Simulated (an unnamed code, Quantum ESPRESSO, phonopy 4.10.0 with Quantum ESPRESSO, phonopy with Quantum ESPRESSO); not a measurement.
## SrW (Pm-3m): what a setting does to phonons from forces: force constants by phonopy, k mesh 13×13×13

phonopy 4.10.0 with Quantum ESPRESSO 7.5; DFT LDA, scalar-relativistic, plane waves, PseudoDojo norm-conserving pseudopotentials.

The structure was built from a prototype and need not be the compound's stable phase.

Symmetry: Pm-3m, No. 221, cubic system. The conventional cell has a = 3.574 Å, b = 3.574 Å, c = 3.574 Å, α = 90.00°, β = 90.00°, γ = 90.00°. Nearest to Sr lie 8 W at 3.10 Å. Nearest to W lie 8 Sr at 3.10 Å. Farther neighbours are not listed.

Worked out from the results:

- highest optical zone-centre mode (no LO-TO term): 166.4 cm⁻¹
- lowest optical zone-centre mode: 166.4 cm⁻¹

No LO-TO term; unit eigenvectors of the mass-weighted matrix. The modes at Γ (shares of kinetic energy by element, %):

```csv
mode,frequency (cm⁻¹),symmetry,Sr %,W %
1,0.0,T1u,32,68
2,0.0,T1u,32,68
3,0.0,T1u,32,68
4,166.4,T1u,68,32
5,166.4,T1u,68,32
6,166.4,T1u,68,32
```

Displacements in mode 4 (166.4 cm⁻¹), the largest set to 1:
```
Sr1  0.00  0.00  1.00
W2   0.00  0.00 -0.48
```

The lowest optical mode at Γ lies at 166 cm⁻¹.

What was run to get this?

The system, level and task follow from the heading and the kind of results. Meshes, cutoffs and thresholds can't be read from the results; these are the ones that the run used.

File phonons.py:

```python
import numpy as np
import phonopy

ph = phonopy.load('phonopy_disp.yaml', produce_fc=False, is_nac=False)
f = np.load('forces.npy')
ph.forces = f - f.mean(axis=1, keepdims=True)
ph.produce_force_constants()
ph.symmetrize_force_constants()
ph.run_qpoints([[0, 0, 0]])
print('THz', np.round(ph.qpoints.frequencies[0], 3))
ph.set_irreps([0, 0, 0], degeneracy_tolerance=0.05)
ph.show_irreps()
```

On the command line:

```bash
$ python phonons.py
```

The run (Quantum ESPRESSO, forces on displaced supercells, LDA, SrW, 2 atoms, k-mesh 13×13×13, supercell 1×1×1) took 1.8 min on 2 threads of Arm Neoverse V2, shared host.

[Host names and launcher messages were left out of these logs when they were recorded.]

[Logs are printed without paths, hosts, clocks, repeated set-up lines and the standing remarks that a program may print on its own settings, such as how far it seeks lower states.]

[Hosts, paths, dates, database ids (printed as entryN), source tags and the programs' standing remarks are cut or masked in the printed files.]
